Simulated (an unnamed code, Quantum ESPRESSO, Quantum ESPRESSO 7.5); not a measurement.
## Charging Zr(0001), 4 layers, one monolayer of Na on fcc sites

Aim: potential against charge for Zr(0001), 4 layers, one monolayer of Na on fcc sites facing a metal electrode, and the capacitance that follows.

Program: Quantum ESPRESSO 7.5. Level of theory: plane-wave DFT, PBE, GBRV ultrasoft pseudopotentials (geometry by the unnamed code with PAW datasets; geometry under PBE). Results are calculated unless marked as measured.

## (1) The structure

The cell holds 5 atoms: 4 Zr and 1 Na. Its edges and angles: a = 3.230 Å, b = 3.230 Å, c = 25.718 Å, α = 90.0°, β = 90.0°, γ = 60.0°. It derives from Zr. Vacuum lies along c.

## (2) Geometry from the unnamed code

The geometry comes first, from a plane-wave PAW code, so that the later runs on this slab share one structure.

Input file input.yaml:

```yaml
crystal:
  lattice:
    - [3.23, 0.0, 0.0]
    - [1.615, 2.7972620542, 0.0]
    - [0.0, 0.0, 25.718085]
  atoms:
    - { symbol: Zr, position: [0.6666666667, 0.6666666667, 0.3032885225] }
    - { symbol: Zr, position: [0.0, 0.0, 0.4033229924] }
    - { symbol: Zr, position: [0.6666666667, 0.6666666667, 0.5033574623] }
    - { symbol: Zr, position: [0.0, 0.0, 0.6033919322] }
    - { symbol: Na, position: [0.3333333333, 0.3333333333, 0.7143995059] }
kpoints:
  mp_grid: { grid: [12, 12, 1] }
hamiltonian:
  xc: pbe
scf:
  occupations: { method: fermi_dirac, width: 0.1 }
  convergence: { dr2_threshold: 1.0e-08 }
efield:
  axis: 3
  dipole_correction: true
  ramp_position: 0.97
  ramp_width: 0.04
relax:
  f_tol: 0.01
  constraints: [{ sites: [0, 1] }]
output:
  write_potential: true
  write_density: true
  volumetric_format: npy
```

The run is started by

```bash
dft run input.yaml --threads 4 --pin off --max-ram 8192MiB --backend cpu --events-out ev --progress --plain --runs-dir out
```

Numbers of over 12 decimals in the logs are rounded to 6 here.

The log of the run:

```text
Engine: dft, aarch64-unknown-linux-gnu
Pseudopotentials: kind: paw
Pseudopotential: Zr, paw, valence charge 12, recommended cutoff 420 eV (normal), Zr.paw
Pseudopotential: Na, paw, valence charge 9, recommended cutoff 420 eV (normal), Na.paw
Functional definition: PBE
  parameter kappa = 0.804
  parameter beta = 0.066725
  exchange = pbe_x(kappa = kappa, mu = beta*pi^2/3)
  correlation = pbe_c(beta = beta)
Crystal: 5 atoms, lattice volume = 232.367 Å³
Basis set: ecut = 420 eV, 4609 PW (Γ), exchange–correlation on 48×48×360 points (8 copies of the dense FFT grid, shifted against one another)
Bands: 35, of which v1, the nominal top of the filled ones, is band 29 counted from 1 (28 counted from 0)
Symmetry: 6 space group operations
Space group: P3m1 (ITA 156), of the structure as read, at distance tolerance 6.1e-5 Å
k-points: 19 of 144 (time reversal used)
Non-local potential: Zr, projectors of the file, l = 0: 3, l = 1: 2, l = 2: 2, l = 3: 2
Non-local potential: Na, projectors of the file, l = 0: 3, l = 1: 2, l = 2: 1
PAW form: soft (Blöchl's): semilocal exchange-correlation on the pseudo side does not see the compensation charge
PAW one-centre angular grid: Zr, 590 points (default); XC on 64 Gauss nodes
PAW one-centre angular grid: Na, 110 points (default); XC on 64 Gauss nodes
Initial density: superposition of atomic densities (neutral atoms: chi_scale 0, normalization atom), corrected by the library's trained network
Initial wavefunctions: pseudopotential atomic-orbital guess
Functional: x = pbe(κ = 0.804, μ = 0.219515), c = pbe(β = 0.066725)
SCF iter   1: F=—  HF=-18220.290831 eV  |F-HF|=—  |Δ(HF+E_count)|=         —  Δρ=5.12e-3  dr2=7.28e-1  ethr=1.77e-3  p=0.080 e·Å  D=6.23e-2 V/Å  ΔV_dip=-1.60 eV  dr2_dipole=7.71e-2  V_vac-E_F(+/−)=2.54/4.15 eV  ⟨swp⟩=8.2  Hψ=3026  notcnv=0
efield: sawtooth ramp at fractional position 0.9700 (set: `efield.ramp_position`, or a place that a band, a saddle search or an elastic batch's reference lends), width 0.0400; the density the first Hamiltonian is built on has a dipole p = 0.080 e·Å; the dipole correction subtracts the counter field D = 6.23e-2 V/Å, which shifts the + side's vacuum level by -1.60 eV against the − side's; the planar-averaged density in the ramp window peaks in size at 1.1e-4 e/Å³
preconditioner: auto → LDOS  [metal: Δε(μ)=0.026 eV  Ē_g=2.459 eV  σ=0.100 eV  W_gap=0.07  n_scr=16 (ndim 8)  ℏωp=10.0 eV  f_vac=0.436  D(μ)=6.77/eV (n_scr^D=36)  β→1.0]
SCF iter   2: F=—  HF=-18220.248315 eV  |F-HF|=—  |Δ(HF+E_count)|=   4.25e-2  Δρ=1.34e-3  dr2=1.79e-2  ethr=1.28e-3  p=0.070 e·Å  D=5.47e-2 V/Å  ΔV_dip=-1.41 eV  dr2_dipole=2.80e-4  V_vac-E_F(+/−)=2.76/4.17 eV  ⟨swp⟩=2.0  Hψ=844  notcnv=0
SCF iter   3: F=—  HF=-18220.250464 eV  |F-HF|=—  |Δ(HF+E_count)|=   2.15e-3  Δρ=4.20e-4  dr2=6.06e-3  ethr=3.14e-5  p=0.069 e·Å  D=5.36e-2 V/Å  ΔV_dip=-1.38 eV  dr2_dipole=6.75e-3  V_vac-E_F(+/−)=2.81/4.19 eV  ⟨swp⟩=2.1  Hψ=810  notcnv=0
SCF iter   4: F=—  HF=-18220.250300 eV  |F-HF|=—  |Δ(HF+E_count)|=   1.64e-4  Δρ=1.73e-4  dr2=7.45e-4  ethr=1.06e-5  p=0.066 e·Å  D=5.15e-2 V/Å  ΔV_dip=-1.33 eV  dr2_dipole=2.75e-4  V_vac-E_F(+/−)=2.85/4.18 eV  ⟨swp⟩=1.2  Hψ=670  notcnv=0
SCF iter   5: F=—  HF=-18220.250267 eV  |F-HF|=—  |Δ(HF+E_count)|=   3.28e-5  Δρ=5.44e-5  dr2=6.71e-5  ethr=1.31e-6  p=0.065 e·Å  D=5.03e-2 V/Å  ΔV_dip=-1.29 eV  dr2_dipole=5.13e-6  V_vac-E_F(+/−)=2.88/4.18 eV  ⟨swp⟩=1.9  Hψ=767  notcnv=0
SCF iter   6: F=—  HF=-18220.250269 eV  |F-HF|=—  |Δ(HF+E_count)|=   1.83e-6  Δρ=2.04e-5  dr2=9.16e-6  ethr=1.18e-7  p=0.064 e·Å  D=5.00e-2 V/Å  ΔV_dip=-1.29 eV  dr2_dipole=2.00e-7  V_vac-E_F(+/−)=2.89/4.18 eV  ⟨swp⟩=2.0  Hψ=783  notcnv=0
SCF iter   7: F=—  HF=-18220.250130 eV  |F-HF|=—  |Δ(HF+E_count)|=   1.39e-4  Δρ=1.10e-5  dr2=1.14e-6  ethr=1.61e-8  p=0.064 e·Å  D=4.96e-2 V/Å  ΔV_dip=-1.28 eV  dr2_dipole=4.82e-9  V_vac-E_F(+/−)=2.90/4.18 eV  ⟨swp⟩=2.0  Hψ=781  notcnv=0
SCF iter   8: F=—  HF=-18220.250131 eV  |F-HF|=—  |Δ(HF+E_count)|=   1.42e-7  Δρ=4.73e-6  dr2=1.95e-7  ethr=2.01e-9  p=0.064 e·Å  D=4.95e-2 V/Å  ΔV_dip=-1.27 eV  dr2_dipole=4.98e-8  V_vac-E_F(+/−)=2.91/4.18 eV  ⟨swp⟩=2.1  Hψ=1065  notcnv=0
SCF iter   9: F=-18220.250131 eV  HF=-18220.250131 eV  |F-HF|=7.85e-9  |Δ(HF+E_count)|=   8.12e-9  Δρ=1.24e-6  dr2=8.35e-9  ethr=1.75e-11  p=0.064 e·Å  D=4.95e-2 V/Å  ΔV_dip=-1.27 eV  dr2_dipole=5.24e-9  V_vac-E_F(+/−)=2.91/4.18 eV  ⟨swp⟩=7.8  Hψ=5062  notcnv=0
WARN: efield: at this solve's end the planar-averaged density reaches 2.49e-5 e/Å³ inside the ramp window [0.9311, 0.0489] (bound 1e-5 e/Å³); by the running means of the window's planes the mean density over a ramp is at most 2.19e-5 e/Å³, which is held to the bound (the quickstart, § The vacuum guard, A window that rings); the window's nearer edge stands 5.57 Å from this solve's nearest atom along the axis. Its work [...]
SCF 1 converged in 9 iterations: F = -18220.250131 eV  dr2 = 8.35e-9
  greatest PAW one-centre occupation: 0.999 electrons in one spin orbital (limit 2), on the Na atom at site 4 (counted from 0), in its partial waves of l = 0
relax step   1: F+E_penalty+E_count = -18220.25013058 eV  Δ(F+E_penalty+E_count) = +0.000e0 eV  max|allowed force component| = 2.661e-1 eV/Å  Δτ_max = 0.0000 Å  (9 SCF iters, accepted)
Initial density: handed on by an earlier stage of this run
Initial wavefunctions: those handed on with the density
iter 1 solved again at ethr=1.50e-3 eV; its pass at ethr=3.10e-3 eV (dr2=8.57e-1 eV) is discarded
SCF iter   1: F=—  HF=-18220.294896 eV  |F-HF|=—  |Δ(HF+E_count)|=         —  Δρ=4.41e-3  dr2=1.10e0  ethr=1.50e-3  p=0.064 e·Å  D=4.95e-2 V/Å  ΔV_dip=-1.27 eV  dr2_dipole=3.54e-1  V_vac-E_F(+/−)=2.89/4.17 eV  ⟨swp⟩=1.0  Hψ=2318  notcnv=0
efield: sawtooth ramp at fractional position 0.9700 (set: `efield.ramp_position`, or a place that a band, a saddle search or an elastic batch's reference lends), width 0.0400; the density the first Hamiltonian is built on has a dipole p = 0.064 e·Å; the dipole correction subtracts the counter field D = 4.95e-2 V/Å, which shifts the + side's vacuum level by -1.27 eV against the − side's; the planar-averaged density in the ramp window peaks in size at 1.8e-5 e/Å³
preconditioner: auto → LDOS  [metal: Δε(μ)=0.021 eV  Ē_g=2.464 eV  σ=0.100 eV  W_gap=0.05  n_scr=16 (ndim 8)  ℏωp=10.0 eV  f_vac=0.432  D(μ)=6.81/eV (n_scr^D=48)  β→1.0]
[...]
SCF iter   7: F=—  HF=-18220.264203 eV  |F-HF|=—  |Δ(HF+E_count)|=   2.15e-8  Δρ=2.10e-6  dr2=4.82e-8  ethr=5.37e-10  p=0.057 e·Å  D=4.47e-2 V/Å  ΔV_dip=-1.15 eV  dr2_dipole=8.29e-10  V_vac-E_F(+/−)=3.03/4.18 eV  ⟨swp⟩=2.3  Hψ=1004  notcnv=0
SCF iter   8: F=-18220.264203 eV  HF=-18220.264203 eV  |F-HF|=4.40e-10  |Δ(HF+E_count)|=   3.02e-9  Δρ=1.10e-6  dr2=8.63e-9  ethr=1.75e-11  p=0.057 e·Å  D=4.47e-2 V/Å  ΔV_dip=-1.15 eV  dr2_dipole=2.67e-10  V_vac-E_F(+/−)=3.03/4.18 eV  ⟨swp⟩=9.3  Hψ=4547  notcnv=0
WARN: efield: at this solve's end the planar-averaged density reaches 2.29e-5 e/Å³ inside the ramp window [0.9311, 0.0489] (bound 1e-5 e/Å³); the window's nearer edge stands 5.45 Å from this solve's nearest atom along the axis. Its work functions, free energy, forces, stress, dipole, levels and responses can be off, and this figure does not tell by how much. A short vacuum, a low `basis.ecutwfc` or `basis.ecutrho_ratio` and negative occupations (`scf.occupations.method`) can put density there. See the manual's quickstart, § The vacuum guard
SCF 3 converged in 8 iterations: F = -18220.264203 eV  dr2 = 8.63e-9
relax step   3: F+E_penalty+E_count = -18220.26420335 eV  Δ(F+E_penalty+E_count) = -3.131e-3 eV  max|allowed force component| = 1.025e-2 eV/Å  Δτ_max = 0.0383 Å  (8 SCF iters, accepted)
SCF iter   1: F=—  HF=-18220.264389 eV  |F-HF|=—  |Δ(HF+E_count)|=         —  Δρ=1.59e-4  dr2=1.70e-3  ethr=5.05e-5  p=0.057 e·Å  D=4.47e-2 V/Å  ΔV_dip=-1.15 eV  dr2_dipole=4.56e-4  V_vac-E_F(+/−)=3.03/4.18 eV  ⟨swp⟩=1.3  Hψ=975  notcnv=0
efield: sawtooth ramp at fractional position 0.9700 (set: `efield.ramp_position`, or a place that a band, a saddle search or an elastic batch's reference lends), width 0.0400; the density the first Hamiltonian is built on has a dipole p = 0.057 e·Å; the dipole correction subtracts the counter field D = 4.47e-2 V/Å, which shifts the + side's vacuum level by -1.15 eV against the − side's; the planar-averaged density in the ramp window peaks in size at 2.3e-5 e/Å³
preconditioner: auto → LDOS  [metal: Δε(μ)=0.013 eV  Ē_g=2.466 eV  σ=0.100 eV  W_gap=0.03  n_scr=16 (ndim 8)  ℏωp=10.0 eV  f_vac=0.432  D(μ)=6.79/eV (n_scr^D=48)  β→1.0]
SCF iter   2: F=—  HF=-18220.264360 eV  |F-HF|=—  |Δ(HF+E_count)|=   2.97e-5  Δρ=3.70e-5  dr2=3.01e-5  ethr=2.97e-6  p=0.057 e·Å  D=4.47e-2 V/Å  ΔV_dip=-1.15 eV  dr2_dipole=4.16e-6  V_vac-E_F(+/−)=3.03/4.18 eV  ⟨swp⟩=1.0  Hψ=817  notcnv=0
SCF iter   3: F=—  HF=-18220.264368 eV  |F-HF|=—  |Δ(HF+E_count)|=   8.12e-6  Δρ=1.87e-5  dr2=4.02e-6  ethr=5.29e-8  p=0.057 e·Å  D=4.48e-2 V/Å  ΔV_dip=-1.15 eV  dr2_dipole=2.62e-8  V_vac-E_F(+/−)=3.03/4.18 eV  ⟨swp⟩=2.0  Hψ=904  notcnv=0
SCF iter   4: F=—  HF=-18220.264226 eV  |F-HF|=—  |Δ(HF+E_count)|=   1.41e-4  Δρ=5.38e-6  dr2=3.49e-7  ethr=7.06e-9  p=0.057 e·Å  D=4.48e-2 V/Å  ΔV_dip=-1.15 eV  dr2_dipole=7.61e-8  V_vac-E_F(+/−)=3.03/4.18 eV  ⟨swp⟩=2.0  Hψ=987  notcnv=0
SCF iter   5: F=—  HF=-18220.264226 eV  |F-HF|=—  |Δ(HF+E_count)|=   2.00e-8  Δρ=1.51e-6  dr2=4.82e-8  ethr=6.13e-10  p=0.058 e·Å  D=4.48e-2 V/Å  ΔV_dip=-1.15 eV  dr2_dipole=4.71e-9  V_vac-E_F(+/−)=3.03/4.18 eV  ⟨swp⟩=2.0  Hψ=835  notcnv=0
SCF iter   6: F=-18220.264226 eV  HF=-18220.264226 eV  |F-HF|=6.22e-10  |Δ(HF+E_count)|=  5.78e-10  Δρ=4.70e-7  dr2=1.95e-9  ethr=1.75e-11  p=0.058 e·Å  D=4.48e-2 V/Å  ΔV_dip=-1.15 eV  dr2_dipole=1.05e-9  V_vac-E_F(+/−)=3.03/4.18 eV  ⟨swp⟩=8.6  Hψ=4349  notcnv=0
WARN: efield: at this solve's end the planar-averaged density reaches 2.26e-5 e/Å³ inside the ramp window [0.9311, 0.0489] (bound 1e-5 e/Å³); the window's nearer edge stands 5.46 Å from this solve's nearest atom along the axis. Its work functions, free energy, forces, stress, dipole, levels and responses can be off, and this figure does not tell by how much. A short vacuum, a low `basis.ecutwfc` or `basis.ecutrho_ratio` and negative occupations (`scf.occupations.method`) can put density there. See the manual's quickstart, § The vacuum guard
SCF 4 converged in 6 iterations: F = -18220.264226 eV  dr2 = 1.95e-9
relax step   4: F+E_penalty+E_count = -18220.26422629 eV  Δ(F+E_penalty+E_count) = -2.294e-5 eV  max|allowed force component| = 3.550e-4 eV/Å  Δτ_max = 0.0036 Å  (6 SCF iters, accepted)
NSCF: frozen V_eff on 19 k-points
the band table was solved once a step of the walk had ended and its energy, with any forces and stress, was formed, with the checks that follow a solve (2843 applications of the Hamiltonian). They found nothing against the state; the energy, forces and stress were not computed again (output.eigenvalues in the input reference)
WARN: The output density's exchange-correlation potential varies sharply where the density is thin. Do not read a vacuum level from v_tot or v_xc, or from such a field of the output density. On a cell that repeats whose density bears no net charge and no dipole along the vacuum's axis use v_es (v_loc + v_h of the components); under efield.dipole_correction with no amplitude use v_es + v_field, which holds any externa [...]
SCF converged after 6 iterations
Free energy (F): -18220.264226 eV
Harris-Foulkes:  -18220.264226 eV  (|F-HF|=6.22e-10)
Internal energy: -18220.040613 eV  (E = F + TS)
E sigma→0 (E₀):  -18220.152419 eV
Entropy (-TS):   -0.223614 eV (-44.723 meV/atom)
Fermi energy:    4.324704 eV
Dipole field:    D = 0.044839 V/Å  (p = 0.057579 e·Å, saw-weighted, corrected)
Work function:   Φ+ = 3.0277 eV   Φ− = 4.1813 eV
Levels:          The Fermi level and band energies are counted from a zero that moves with the ramp; work functions are not
Vacuum region:   at the solve's end the planar-averaged density reaches 2.26e-5 e/Å³ inside the ramp window [0.9311, 0.0489] (bound 1e-5 e/Å³)
--- Per-component energies (eV) ---
  E_band       = -1067.813474
  E_kinetic    = 1447.027025
  E_local      = -39945.349718  (includes V_loc(G=0)·N_el)
  E_nonlocal   = 438.545988
  E_hartree    = 19081.712283
  E_xc         = -681.954290
  E_vxc        = -808.910403  (∫ρ·V_xc dr)
  E_paw        = -12079.718803  (= ΣΔE_a)
  E_vpaw       = -362.163918  (= ΣTr[D̂ρ^β])
  E_aug_tail   = 0.000068  (compensation charges beyond the density's cutoff)
  E_efield     = 0.001291  (sawtooth field / dipole correction)
  E_vefield    = -0.384400  (∫n·V_field dr)
  E_ewald      = 13519.695545
  E_smearing   = -0.223614  (= −TS)
  E_closure    = 0.000000  (closes the sum)
  Σ components = -18220.264226   (vs F -18220.264226, Δ=0.00e0)
--- Forces (eV/Å), atoms counted from 1 ---
  atom   1  Zr     0.00000000    -0.00000000     0.42125648
  atom   2  Zr    -0.00000000     0.00000000    -0.42099920
  atom   3  Zr     0.00000000    -0.00000000     0.00030975
  atom   4  Zr    -0.00000000     0.00000000    -0.00023192
  atom   5  Na     0.00000000     0.00000000    -0.00035500
  max |Σ_I F_I| component: 1.99e-5 eV/Å
--- Band table (eV; the first three rows and the last of 19) ---
  k-point 0: bands = [... 25 lower, 4.1375, 4.3265, 4.8169, 4.9625, 5.1696, 5.1696, 5.2095, 5.2095, ... 2 higher]
  k-point 1: bands = [... 25 lower, 4.0903, 4.3424, 4.6475, 4.7197, 4.9684, 5.0055, 5.2840, 5.3135, ... 2 higher]
  k-point 2: bands = [... 25 lower, 3.7970, 4.0953, 4.2682, 4.4688, 4.6247, 4.6812, 5.1332, 5.3304, ... 2 higher]
  k-point 18: bands = [... 25 lower, 3.4677, 3.5887, 4.2633, 4.2753, 4.3789, 4.4712, 4.4838, 4.6086, ... 2 higher]
--- Relaxed structure (4 steps of the walk, 4 accepted, 0 SCFs on fresh bases) ---
  F+E_penalty+E_count = -18220.26422629 eV   max|allowed force component| = 3.550e-4 eV/Å
  atoms:
    - { symbol: Zr, position: [0.666667, 0.666667, 0.3032885225] }
    - { symbol: Zr, position: [-1.850371707762447e-17, -1.8503717077624468e-17, 0.4033229924] }
    - { symbol: Zr, position: [0.666667, 0.666667, 0.505861] }
    - { symbol: Zr, position: [-1.809217907586125e-17, -1.836487635783893e-17, 0.603800] }
    - { symbol: Na, position: [0.333333, 0.333333, 0.718923] }
```

The job ended after 11 s (4 threads of Arm Neoverse V2, shared host; peak memory 0.55 GiB).

The steps of the relaxation:

```csv
step,energy less that of the first step (eV),largest force component (eV/Å)
1,0.0000,0.2661
2,-0.0109,0.1606
3,-0.0141,0.0103
4,-0.0141,0.0004
```

Forces are held to the 6 operations that the run works with; a distortion that breaks them can't arise in this run.

The atoms that moved most (Å):

```csv
atom,dx,dy,dz,length
Na5,0.000,0.000,0.116,0.116
Zr3,0.000,0.000,0.064,0.064
Zr4,0.000,0.000,0.010,0.010
```

Final coordinates:

```xyz
5
Lattice="3.2300 0.0000 0.0000 1.6150 2.7973 0.0000 0.0000 0.0000 25.7181" Properties=species:S:1:pos:R:3
Zr    3.2300    1.8648    7.8000
Zr    0.0000    0.0000   10.3727
Zr    3.2300    1.8648   13.0098
Zr    0.0000    0.0000   15.5286
Na    1.6150    0.9324   18.4893
```

The relaxation lowers the energy by 3 meV an atom. Held were the atoms numbered 1 and 2; the forces quoted are those on the free ones.

This step gave:

* free energy: -18220.2642 eV
* energy at zero smearing: -18220.1524 eV
* smearing term TS: 0.2236 eV
* Fermi energy: 4.325 eV
* symmetry operations: 6
* work function of the upper face: 3.028 eV
* work function of the lower face: 4.181 eV
* dipole along the normal: 0.05758 e·Å

[end of part 1 of 6]

[Logs are printed without paths, hosts, clocks, repeated set-up lines and the standing remarks that a program may print on its own settings, such as how far it seeks lower states.]

[Hosts, paths, dates, database ids (printed as entryN), source tags and the programs' standing remarks are cut or masked in the printed files.]

[Maps of the electrostatic potential energy from the unnamed code leave out the sawtooth potential of an applied field or a dipole correction, so their vacuum need not be flat; planar profiles and work functions include it.]
